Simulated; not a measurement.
# Simulated STM of Ir(110)-(3x1)-C, longbridge site

Wanted: filled- and empty-state images of Ir(110)-(3x1)-C, longbridge site.

Program: an electronic-structure code. Level of theory: plane-wave DFT, r2SCAN, built-in PAW, in the first sound run; inputs show where later runs differ. Results are calculated unless marked as measured.

## 1. Set-up

The cell holds 16 atoms: 15 Ir and 1 C. Cell: a = 3.840 Å, b = 8.146 Å, c = 23.531 Å, α = 90.0°, β = 90.0°, γ = 90.0°. Vacuum lies along c.

## 2. Relaxation

The structure is relaxed first, because levels and dipoles at a surface follow the positions of the outer atoms.

input.yaml reads:

```yaml
crystal:
  lattice:
    - [3.84, 0.0, 0.0]
    - [0.0, 8.1458701193, 0.0]
    - [0.0, 0.0, 23.5309691016]
  atoms:
    - { symbol: Ir, position: [0.0, 0.0, 0.3612260916] }
    - { symbol: Ir, position: [0.0, 0.33333333, 0.3612260916] }
    - { symbol: Ir, position: [0.0, 0.66666667, 0.3612260916] }
    - { symbol: Ir, position: [0.5, 0.16666667, 0.4189221862] }
    - { symbol: Ir, position: [0.5, 0.5, 0.4189221862] }
    - { symbol: Ir, position: [0.5, 0.83333333, 0.4189221862] }
    - { symbol: Ir, position: [0.0, 0.0, 0.4766182808] }
    - { symbol: Ir, position: [0.0, 0.33333333, 0.4766182808] }
    - { symbol: Ir, position: [0.0, 0.66666667, 0.4766182808] }
    - { symbol: Ir, position: [0.5, 0.16666667, 0.5343143755] }
    - { symbol: Ir, position: [0.5, 0.5, 0.5343143755] }
    - { symbol: Ir, position: [0.5, 0.83333333, 0.5343143755] }
    - { symbol: Ir, position: [0.0, 0.0, 0.5920104701] }
    - { symbol: Ir, position: [0.0, 0.33333333, 0.5920104701] }
    - { symbol: Ir, position: [0.0, 0.66666667, 0.5920104701] }
    - { symbol: C, position: [0.5, 0.0, 0.6387739084] }
kpoints:
  mp_grid: { grid: [7, 4, 1] }
hamiltonian:
  xc: r2scan
scf:
  occupations: { method: fermi_dirac, width: 0.1 }
  convergence: { dr2_threshold: 1.0e-08 }
efield:
  axis: 3
  dipole_correction: true
  ramp_position: 0.97
  ramp_width: 0.06
relax:
  f_tol: 0.015
  max_steps: 90
  constraints: [{ sites: [0, 1, 2, 3, 4, 5] }]
output:
  write_potential: true
  write_density: true
  volumetric_format: npy
```

Launch:

```console
dft run input.yaml --threads 4 --pin off --max-ram 12288MiB --backend cpu --events-out ev --progress --plain --runs-dir out
```

Numbers of over 12 decimals in the logs are rounded to 6 here.

The log of the run:

```text
Engine: dft, x86_64-unknown-linux-gnu
Pseudopotentials: kind: paw
Pseudopotential: Ir, paw, valence charge 17, recommended cutoff 500 eV (meta_gga), Ir.paw
Pseudopotential: C, paw, valence charge 4, recommended cutoff 500 eV (meta_gga), C.paw
Functional definition: r2SCAN
  parameter k0 = 0.174
  parameter k1 = 0.065
  parameter a1 = 4.9479
  exchange = r2scan_x(k0 = k0, k1 = k1, a1 = a1)
  correlation = r2scan_c
Crystal: 16 atoms, lattice volume = 736.052 Å³
Basis set: ecut = 500 eV, 18643 PW (Γ), exchange–correlation on 120×240×720 points (64 copies of the dense FFT grid, shifted against one another)
Bands: 156, of which v1, the nominal top of the filled ones, is band 130 counted from 1 (129 counted from 0)
Symmetry: 4 space group operations
Space group: Pmm2 (ITA 25), of the structure as read, at distance tolerance 9.0e-5 Å
k-points: 12 of 28
Non-local potential: Ir, projectors of the file, l = 0: 3, l = 1: 2, l = 2: 2, l = 3: 1
Non-local potential: C, projectors of the file, l = 0: 2, l = 1: 2, l = 2: 1
PAW form: soft (Blöchl's): semilocal exchange-correlation on the pseudo side does not see the compensation charge
PAW frozen core: Ir, regenerated for the run's functional (the file was generated under x = pbe(κ = 0.804, μ = 0.219515), c = pbe(β = 0.066725))
PAW frozen core: C, regenerated for the run's functional (the file was generated under x = pbe(κ = 0.804, μ = 0.219515), c = pbe(β = 0.066725))
PAW one-centre angular grid: Ir, 590 points (default); XC on 160 Gauss nodes
PAW one-centre angular grid: C, 302 points (default); XC on 239 of its mesh's 2573 points in the sphere
Initial density: superposition of atomic densities (neutral atoms: chi_scale 0, normalization atom), corrected by the library's trained network
Initial wavefunctions: pseudopotential atomic-orbital guess
Functional: x = r2scan, c = r2scan; τ floored in thin density (d = 2e-4 eV/Å³)
SCF iter   1: F=—  HF=-179467.062759 eV  |F-HF|=—  |Δ(HF+E_count)|=         —  Δρ=8.60e-3  dr2=5.87e-1  dr2_τ=4.97e-1  ethr=1.77e-3  p=-0.060 e·Å  D=-1.48e-2 V/Å  ΔV_dip=0.35 eV  dr2_dipole=3.65e-2  V_vac-E_F(+/−)=5.47/5.13 eV  ⟨swp⟩=7.8  Hψ=8177  notcnv=0  defer=15
efield: sawtooth ramp at fractional position 0.9700 (set: `efield.ramp_position`, or a place that a band, a saddle search or an elastic batch's reference lends), width 0.0600; the density the first Hamiltonian is built on has a dipole p = -0.060 e·Å; the dipole correction subtracts the counter field D = -1.48e-2 V/Å, which shifts the + side's vacuum level by +0.35 eV against the − side's; the planar-averaged density in the ramp window peaks in size at 1.5e-5 e/Å³
preconditioner: auto → LDOS  [metal: Δε(μ)=0.018 eV  Ē_g=5.990 eV  σ=0.100 eV  W_gap=0.05  n_scr=158 (ndim 8)  ℏωp=16.1 eV  f_vac=0.619  D(μ)=20.28/eV (n_scr^D=130)  β→1.0]
SCF iter   2: F=—  HF=-179467.430993 eV  |F-HF|=—  |Δ(HF+E_count)|=   3.68e-1  Δρ=3.91e-3  dr2=1.91e-1  dr2_τ=4.43e-2  ethr=2.27e-4  p=-0.062 e·Å  D=-1.52e-2 V/Å  ΔV_dip=0.36 eV  dr2_dipole=2.10e-2  V_vac-E_F(+/−)=5.33/4.97 eV  ⟨swp⟩=2.4  Hψ=3416  notcnv=0  defer=35
SCF iter   3: F=—  HF=-179467.420993 eV  |F-HF|=—  |Δ(HF+E_count)|=   1.00e-2  Δρ=1.04e-3  dr2=1.09e-2  dr2_τ=1.89e-3  ethr=7.36e-5  p=-0.066 e·Å  D=-1.63e-2 V/Å  ΔV_dip=0.38 eV  dr2_dipole=8.54e-5  V_vac-E_F(+/−)=5.39/5.00 eV  ⟨swp⟩=2.0  Hψ=2952  notcnv=0  defer=35
SCF iter   4: F=—  HF=-179467.421323 eV  |F-HF|=—  |Δ(HF+E_count)|=   3.30e-4  Δρ=2.84e-4  dr2=1.07e-3  dr2_τ=1.82e-4  ethr=4.23e-6  p=-0.067 e·Å  D=-1.64e-2 V/Å  ΔV_dip=0.39 eV  dr2_dipole=1.07e-4  V_vac-E_F(+/−)=5.37/4.98 eV  ⟨swp⟩=3.3  Hψ=3615  notcnv=0  defer=35
SCF iter   5: F=—  HF=-179467.421374 eV  |F-HF|=—  |Δ(HF+E_count)|=   5.06e-5  Δρ=9.74e-5  dr2=1.18e-4  dr2_τ=1.18e-5  ethr=4.14e-7  p=-0.068 e·Å  D=-1.68e-2 V/Å  ΔV_dip=0.39 eV  dr2_dipole=6.59e-6  V_vac-E_F(+/−)=5.37/4.97 eV  ⟨swp⟩=2.1  Hψ=2769  notcnv=0  defer=35
SCF iter   6: F=—  HF=-179467.421411 eV  |F-HF|=—  |Δ(HF+E_count)|=   3.68e-5  Δρ=3.24e-5  dr2=1.42e-5  dr2_τ=1.92e-6  ethr=4.54e-8  p=-0.068 e·Å  D=-1.68e-2 V/Å  ΔV_dip=0.40 eV  dr2_dipole=1.68e-7  V_vac-E_F(+/−)=5.37/4.97 eV  ⟨swp⟩=3.4  Hψ=4094  notcnv=0  defer=35
SCF iter   7: F=—  HF=-179467.420933 eV  |F-HF|=—  |Δ(HF+E_count)|=   4.78e-4  Δρ=1.26e-5  dr2=2.43e-6  dr2_τ=1.82e-7  ethr=5.50e-9  p=-0.069 e·Å  D=-1.69e-2 V/Å  ΔV_dip=0.40 eV  dr2_dipole=1.45e-7  V_vac-E_F(+/−)=5.37/4.97 eV  ⟨swp⟩=2.1  Hψ=2868  notcnv=0  defer=35
SCF iter   8: F=—  HF=-179467.420934 eV  |F-HF|=—  |Δ(HF+E_count)|=   8.19e-7  Δρ=4.19e-6  dr2=2.90e-7  dr2_τ=2.33e-8  ethr=9.39e-10  p=-0.069 e·Å  D=-1.69e-2 V/Å  ΔV_dip=0.40 eV  dr2_dipole=6.35e-12  V_vac-E_F(+/−)=5.37/4.97 eV  ⟨swp⟩=2.2  Hψ=2737  notcnv=0  defer=35
SCF iter   9: F=—  HF=-179467.420934 eV  |F-HF|=—  |Δ(HF+E_count)|=   7.41e-8  Δρ=1.80e-6  dr2=5.65e-8  dr2_τ=4.18e-9  ethr=1.12e-10  p=-0.069 e·Å  D=-1.69e-2 V/Å  ΔV_dip=0.40 eV  dr2_dipole=7.17e-10  V_vac-E_F(+/−)=5.37/4.97 eV  ⟨swp⟩=2.7  Hψ=3190  notcnv=0  defer=35
SCF iter  10: F=-179467.420934 eV  HF=-179467.420934 eV  |F-HF|=1.34e-9  |Δ(HF+E_count)|=   1.25e-8  Δρ=7.63e-7  dr2=9.71e-9  dr2_τ=6.02e-10  ethr=3.86e-12  p=-0.069 e·Å  D=-1.69e-2 V/Å  ΔV_dip=0.40 eV  dr2_dipole=2.02e-12  V_vac-E_F(+/−)=5.37/4.97 eV  ⟨swp⟩=8.3  Hψ=14351  notcnv=0
SCF 1 converged in 10 iterations: F = -179467.420934 eV  dr2 = 9.71e-9
  greatest PAW one-centre occupation: 1.002 electrons in one spin orbital (limit 2), on the Ir atom at site 14 (counted from 0), in its partial waves of l = 1
relax step   1: F+E_penalty+E_count = -179467.42093389 eV  Δ(F+E_penalty+E_count) = +0.000e0 eV  max|allowed force component| = 3.546e0 eV/Å  Δτ_max = 0.0000 Å  (10 SCF iters, accepted)
Initial density: handed on by an earlier stage of this run
Initial wavefunctions: those handed on with the density
SCF iter   1: F=—  HF=-179466.879824 eV  |F-HF|=—  |Δ(HF+E_count)|=         —  Δρ=1.57e-2  dr2=1.08e1  dr2_τ=9.62e0  ethr=3.10e-3  p=-0.069 e·Å  D=-1.69e-2 V/Å  ΔV_dip=0.40 eV  dr2_dipole=2.94e0  V_vac-E_F(+/−)=5.29/4.90 eV  ⟨swp⟩=4.2  Hψ=3920  notcnv=0  defer=38
efield: sawtooth ramp at fractional position 0.9700 (set: `efield.ramp_position`, or a place that a band, a saddle search or an elastic batch's reference lends), width 0.0600; the density the first Hamiltonian is built on has a dipole p = -0.069 e·Å; the dipole correction subtracts the counter field D = -1.69e-2 V/Å, which shifts the + side's vacuum level by +0.40 eV against the − side's; the planar-averaged density in the ramp window peaks in size at 9.0e-6 e/Å³
[...]
iter 1 solved again at ethr=1.09e-12 eV; its pass at ethr=3.10e-3 eV (dr2=2.82e-9 eV) is discarded
SCF iter   1: F=—  HF=-179469.735903 eV  |F-HF|=—  |Δ(HF+E_count)|=         —  Δρ=5.44e-7  dr2=2.79e-9  dr2_τ=1.98e-10  ethr=1.09e-12  p=-0.065 e·Å  D=-1.59e-2 V/Å  ΔV_dip=0.37 eV  dr2_dipole=7.98e-11  V_vac-E_F(+/−)=5.22/4.85 eV  ⟨swp⟩=2.0  Hψ=6739  notcnv=0
efield: sawtooth ramp at fractional position 0.9700 (kept from the solve that this one continues, or follows in the run), width 0.0600; the density the first Hamiltonian is built on has a dipole p = -0.065 e·Å; the dipole correction subtracts the counter field D = -1.59e-2 V/Å, which shifts the + side's vacuum level by +0.37 eV against the − side's; the planar-averaged density in the ramp window peaks in size at 5.4e-6 e/Å³
preconditioner: auto → LDOS  [metal: Δε(μ)=0.011 eV  Ē_g=6.356 eV  σ=0.100 eV  W_gap=0.03  n_scr=158 (ndim 8)  ℏωp=16.1 eV  f_vac=0.631  D(μ)=19.34/eV (n_scr^D=126)  β→1.0]
iter 2 met the thresholds in force, and the SCF goes on: an eigenvalue changes by 4.46 meV, over its tolerance of 3.16 meV (output.eigenvalues, Limitations)
SCF iter   2: F=-179469.735903 eV  HF=-179469.735903 eV  |F-HF|=1.43e-9  |Δ(HF+E_count)|=   2.88e-9  Δρ=2.72e-7  dr2=1.38e-9  dr2_τ=7.17e-11  ethr=1.08e-12  p=-0.065 e·Å  D=-1.59e-2 V/Å  ΔV_dip=0.37 eV  dr2_dipole=3.79e-12  V_vac-E_F(+/−)=5.22/4.85 eV  ⟨swp⟩=9.1  Hψ=12239  notcnv=0
iter 3 met the thresholds in force, and the SCF goes on: an eigenvalue changes by 4.04 meV, over its tolerance of 3.16 meV (output.eigenvalues, Limitations)
SCF iter   3: F=-179469.735903 eV  HF=-179469.735903 eV  |F-HF|=1.80e-9  |Δ(HF+E_count)|=  1.46e-10  Δρ=1.44e-7  dr2=3.51e-10  dr2_τ=2.26e-11  ethr=1.00e-12  p=-0.065 e·Å  D=-1.59e-2 V/Å  ΔV_dip=0.37 eV  dr2_dipole=1.01e-11  V_vac-E_F(+/−)=5.22/4.85 eV  ⟨swp⟩=7.0  Hψ=11868  notcnv=0
Mixer restart at iter 3: flushing history
SCF iter   4: F=-179469.735903 eV  HF=-179469.735903 eV  |F-HF|=1.60e-7  |Δ(HF+E_count)|=   5.18e-9  Δρ=1.38e-6  dr2=1.26e-7  dr2_τ=2.39e-9  ethr=1.00e-12  p=-0.065 e·Å  D=-1.59e-2 V/Å  ΔV_dip=0.37 eV  dr2_dipole=3.74e-8  V_vac-E_F(+/−)=5.22/4.85 eV  ⟨swp⟩=2.2  Hψ=2780  notcnv=0  κ⁻¹=1.0e0(r=1)
SCF iter   5: F=-179469.735903 eV  HF=-179469.735903 eV  |F-HF|=2.07e-7  |Δ(HF+E_count)|=  3.20e-10  Δρ=1.29e-6  dr2=1.63e-7  dr2_τ=2.14e-9  ethr=1.00e-12  p=-0.065 e·Å  D=-1.59e-2 V/Å  ΔV_dip=0.37 eV  dr2_dipole=4.60e-8  V_vac-E_F(+/−)=5.22/4.85 eV  ⟨swp⟩=2.0  Hψ=2653  notcnv=0  κ⁻¹=2.3e-2(r=2)
SCF iter   6: F=-179469.735903 eV  HF=-179469.735903 eV  |F-HF|=6.05e-9  |Δ(HF+E_count)|=   2.85e-9  Δρ=4.03e-7  dr2=6.25e-9  dr2_τ=2.09e-10  ethr=1.00e-12  p=-0.065 e·Å  D=-1.59e-2 V/Å  ΔV_dip=0.37 eV  dr2_dipole=3.67e-10  V_vac-E_F(+/−)=5.22/4.85 eV  ⟨swp⟩=7.9  Hψ=12254  notcnv=0
SCF 9 converged in 6 iterations: F = -179469.735903 eV  dr2 = 6.25e-9
NSCF: frozen V_eff on 12 k-points
the band table was solved once a step of the walk had ended and its energy, with any forces and stress, was formed, with the checks that follow a solve (7557 applications of the Hamiltonian). They found nothing against the state; the energy, forces and stress were not computed again (output.eigenvalues in the input reference)
WARN: The output density's exchange-correlation potential varies sharply where the density is thin. Do not read a vacuum level from v_tot or v_xc, or from such a field of the output density. On a cell that repeats whose density bears no net charge and no dipole along the vacuum's axis use v_es (v_loc + v_h of the components); under efield.dipole_correction with no amplitude use v_es + v_field, which holds any externa [...]
SCF converged after 6 iterations
an eigenvalue changed by more than its tolerance at an iteration that met the thresholds in force, so the SCF went on 2 times, its first undamped step at iteration 3: the last check found none over its tolerance
Free energy (F): -179469.735903 eV
Harris-Foulkes:  -179469.735903 eV  (|F-HF|=6.05e-9)
Internal energy: -179469.104110 eV  (E = F + TS)
E sigma→0 (E₀):  -179469.420006 eV
Entropy (-TS):   -0.631793 eV (-39.487 meV/atom)
Fermi energy:    3.901894 eV
Dipole field:    D = -0.015925 V/Å  (p = -0.064776 e·Å, saw-weighted, corrected)
Work function:   Φ+ = 5.2207 eV   Φ− = 4.8460 eV
Levels:          The Fermi level and band energies are counted from a zero that moves with the ramp; work functions are not
--- Per-component energies (eV) ---
  E_band       = -6960.054215
  E_kinetic    = 9422.191092
  E_local      = -404327.789840  (includes V_loc(G=0)·N_el)
  E_nonlocal   = 1145.723107
  E_hartree    = 197568.713718
  E_xc         = -3861.689805
  E_vxc        = -5044.857984  (∫ρ·V_xc dr)
  E_paw        = -138848.262625  (= ΣΔE_a)
  E_vpaw       = -3605.004616  (= ΣTr[D̂ρ^β])
  E_aug_tail   = -0.000207  (compensation charges beyond the density's cutoff)
  E_vtau       = 314.503467  (kinetic-family band-sum trace: ∫τ·v_τ [+ j·A + Jᵃ·Aᵃ] dr)
  E_efield     = 0.000516  (sawtooth field / dipole correction)
  E_vefield    = -2.222234  (∫n·V_field dr)
  E_ewald      = 159436.788111
  E_core_change = -4.778177  (= ΣΔE_core)
  E_smearing   = -0.631793  (= −TS)
  E_closure    = -0.000000  (closes the sum)
  Σ components = -179469.735903   (vs F -179469.735903, Δ=0.00e0)
--- Forces (eV/Å), atoms counted from 1 ---
  atom   1  Ir     0.00000000     0.00000000     1.27435131
  atom   2  Ir     0.00000000     0.00672325     1.44696041
  atom   3  Ir     0.00000000    -0.00672325     1.44696041
  atom   4  Ir     0.00000000    -0.02778976    -1.41638181
  atom   5  Ir     0.00000000     0.00000000    -1.34057637
  atom   6  Ir     0.00000000     0.02778976    -1.41638181
  atom   7  Ir     0.00000000     0.00000000     0.00828155
  atom   8  Ir     0.00000000    -0.00009078    -0.00306792
  atom   9  Ir     0.00000000     0.00009078    -0.00306792
  atom  10  Ir     0.00000000    -0.00814543    -0.00611561
  atom  11  Ir     0.00000000     0.00000000     0.00271790
  atom  12  Ir     0.00000000     0.00814543    -0.00611561
  atom  13  Ir     0.00000000     0.00000000     0.00421554
  atom  14  Ir     0.00000000     0.00629542     0.00638087
  atom  15  Ir     0.00000000    -0.00629542     0.00638087
  atom  16  C      0.00000000     0.00000000    -0.00452370
  max |Σ_I F_I| component: 1.81e-5 eV/Å
--- Band table (eV; the first three rows and the last of 12) ---
  k-point 0: bands = [... 126 lower, 3.5587, 3.8930, 3.8968, 3.9844, 4.0245, 4.2122, 4.2324, 4.2898, ... 22 higher]
  k-point 1: bands = [... 126 lower, 3.6907, 3.7764, 3.8001, 3.9985, 4.0029, 4.1276, 4.2899, 4.5032, ... 22 higher]
  k-point 2: bands = [... 126 lower, 3.6473, 3.8755, 3.8925, 3.9245, 3.9672, 3.9780, 4.2866, 4.4689, ... 22 higher]
  k-point 11: bands = [... 126 lower, 3.5375, 3.7227, 3.7495, 3.8519, 4.0224, 4.2585, 4.3376, 4.3685, ... 22 higher]
--- Relaxed structure (8 steps of the walk, 8 accepted, 0 SCFs on fresh bases) ---
  F+E_penalty+E_count = -179469.73590297 eV   max|allowed force component| = 8.269e-3 eV/Å
  atoms:
    - { symbol: Ir, position: [0.0, 0.0, 0.3612260916] }
    - { symbol: Ir, position: [0.0, 0.33333333, 0.3612260916] }
    - { symbol: Ir, position: [0.0, 0.666667, 0.3612260916] }
    - { symbol: Ir, position: [0.5, 0.16666667, 0.4189221862] }
    - { symbol: Ir, position: [0.5, 0.5, 0.4189221862] }
    - { symbol: Ir, position: [0.5, 0.83333333, 0.4189221862] }
    - { symbol: Ir, position: [0.0, 0.0, 0.471905] }
    - { symbol: Ir, position: [0, 0.332966, 0.473328] }
    - { symbol: Ir, position: [0, 0.667034, 0.473328] }
    - { symbol: Ir, position: [0.5, 0.169262, 0.535749] }
    - { symbol: Ir, position: [0.5, 0.5, 0.537135] }
    - { symbol: Ir, position: [0.5, 0.830738, 0.535749] }
    - { symbol: Ir, position: [0.0, 0.0, 0.588579] }
    - { symbol: Ir, position: [0, 0.341281, 0.585004] }
    - { symbol: Ir, position: [0, 0.658719, 0.585004] }
    - { symbol: C, position: [0.5, 0.0, 0.605252] }
```

The job ended after 6.5 min (4 threads of AMD EPYC 9R14 (Zen 4), shared host; peak memory 4.7 GiB; 25 min of CPU time).

Step by step:

```csv
step,energy less that of the first step (eV),largest force component (eV/Å)
1,0.0000,3.5463
2,-1.2495,3.1499
3,-1.8696,1.8810
4,-2.1918,0.7864
5,-2.3059,0.3258
6,-2.3141,0.0687
7,-2.3145,0.0807
8,-2.3150,0.0083
```

Forces are held to the 4 operations that the run works with; a distortion that breaks them can't arise in this run.

The atoms that moved most (Å):

```csv
atom,dx,dy,dz,length
C16,0.000,0.000,-0.789,0.789
Ir14,0.000,0.065,-0.165,0.177
Ir15,0.000,-0.065,-0.165,0.177
Ir7,0.000,0.000,-0.111,0.111
Ir13,0.000,0.000,-0.081,0.081
Ir9,0.000,0.003,-0.077,0.077
Ir8,0.000,-0.003,-0.077,0.077
Ir11,0.000,0.000,0.066,0.066
```

Numbers from this step:

```
energy at zero smearing        : -179469.4200 eV
work function, upper face      : 5.221 eV
work function, lower face      : 4.846 eV
dipole along the normal        : -0.06478 e·Å
step between the vacuum levels : 0.3747 eV
```

The relaxation took 8 steps and lowered the energy by 2.3 eV; the largest force on the free atoms ends at 0.0083 eV/Å.

The work function of the upper face is 5.22 eV.

(Continued in part 2 of 3.)

[Logs are printed without paths, hosts, clocks, repeated set-up lines and the standing remarks that a program may print on its own settings, such as how far it seeks lower states.]

[Hosts, paths, dates, database ids (printed as entryN), source tags and the programs' standing remarks are cut or masked in the printed files.]
